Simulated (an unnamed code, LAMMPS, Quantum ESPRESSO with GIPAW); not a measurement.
# P4Ba4O14: which units give the 31P lines?

The model is a phosphate glass of 22 atoms, P4Ba4O14, relaxed by DFT. Its 31P parameters were calculated by GIPAW (PBE, shifts against 85 % H3PO4).

Simulated spectrum: 31P MAS at 20 kHz, 9.4 T (162.2 MHz), lines broadened by 4 ppm; rigid lattice, with dipolar and J couplings left out.

δ (ppm), intensity and a bar:
```
      144       0.00 
      135       0.00 
      126       0.00 
      117       0.02 
      108       0.00 
       99       0.00 
       90       0.00 
       81       0.00 
       72       0.00 
       63       0.00 
       54       0.00 
       45       0.00 
       36       0.00 
       27       0.00 
       18       0.00 
        9       0.01 
        0       0.03 #
       -9       1.00 ##############################
      -10       1.00 ##############################
      -18       0.24 #######
      -20       0.61 ##################
      -27       0.02 #
      -36       0.00 
      -45       0.00 
      -54       0.00 
      -63       0.00 
      -72       0.00 
      -81       0.00 
      -90       0.00 
      -99       0.00 
     -108       0.00 
     -117       0.00 
     -126       0.00 
     -135       0.02 #
     -144       0.03 #
     -153       0.00 
     -162       0.00 
     -170       0.00
```

Well-separated maxima, weaker and overlapping ones left out (ppm: height): -10: 1.00, -20: 0.61. Spinning sidebands lie 123 ppm apart.

| line | δ_iso (ppm) | span on the shift scale (ppm) |
| --- | --- | --- |
| 1 | -5.8 | 124.2 |
| 2 | -9.1 | 62.8 |
| 3 | -11.8 | 133.9 |
| 4 | -20.6 | 171.9 |

Which structural unit stands behind each line?

In the model: Q1: lines 1, 3; Q0: line 2; Q2: line 4. Some classes lie closer than the error of the calculation, or overlap, so these parameters alone don't settle every line.

| atom | surroundings | further | mean bond (Å) | bridge angle (°) | δ_iso (ppm) |
| --- | --- | --- | --- | --- | --- |
| P3 | Q1 | next 1 P | 1.569 | 131 | -5.8 |
| P1 | Q0 | - | 1.560 | - | -9.1 |
| P4 | Q1 | next 1 P | 1.569 | 137 | -11.8 |
| P2 | Q2 | next 2 P | 1.562 | 134 | -20.6 |

The mean 31P shift doesn't fall clearly at every step from Q0 to Q2 here (+0.2 and -11.8 ppm per bridge), as the usual order would have it; the classes hold few atoms. The shares of structural units belong to this one small cell, cooled at 10 K/ps, and are not those of a real glass. With so few bridging anions this composition lies at or beyond the edge of glass formation, so the cell is a disordered model more than a glass that can be cast. Spin-orbit coupling is missing, which matters for the heavy atoms and their light neighbours. The k mesh (2×2×2, shifted) is coarse and was not converged for this cell. The reference line of 31P has a scatter of 0.93 ppm.

Wall times in the study that this comes from, which may hold more runs than are used here (PBE, Ba2P2O7, 22 atoms, k-mesh 2×2×2, cutoff 50 Ry), all on 4 MPI ranks of Arm Neoverse V1, shared host:

| program | run | wall time |
| --- | --- | --- |
| Quantum ESPRESSO's pw.x | SCF | 3.6 min |
| Quantum ESPRESSO's gipaw.x | NMR shieldings | 28 min |

Each time is that of one step. Some steps read the files of earlier runs, which need not all be listed here.

[Logs are printed without paths, hosts, clocks, repeated set-up lines and the standing remarks that a program may print on its own settings, such as how far it seeks lower states.]

[Hosts, paths, dates, database ids (printed as entryN), source tags and the programs' standing remarks are cut or masked in the printed files.]

[Where a shifted k mesh is named, it is that of the shielding runs; field gradients and relaxations by the unnamed code can have run on the unshifted mesh.]

[This study's Quantum ESPRESSO runs used a patched development version (8.0dev).]
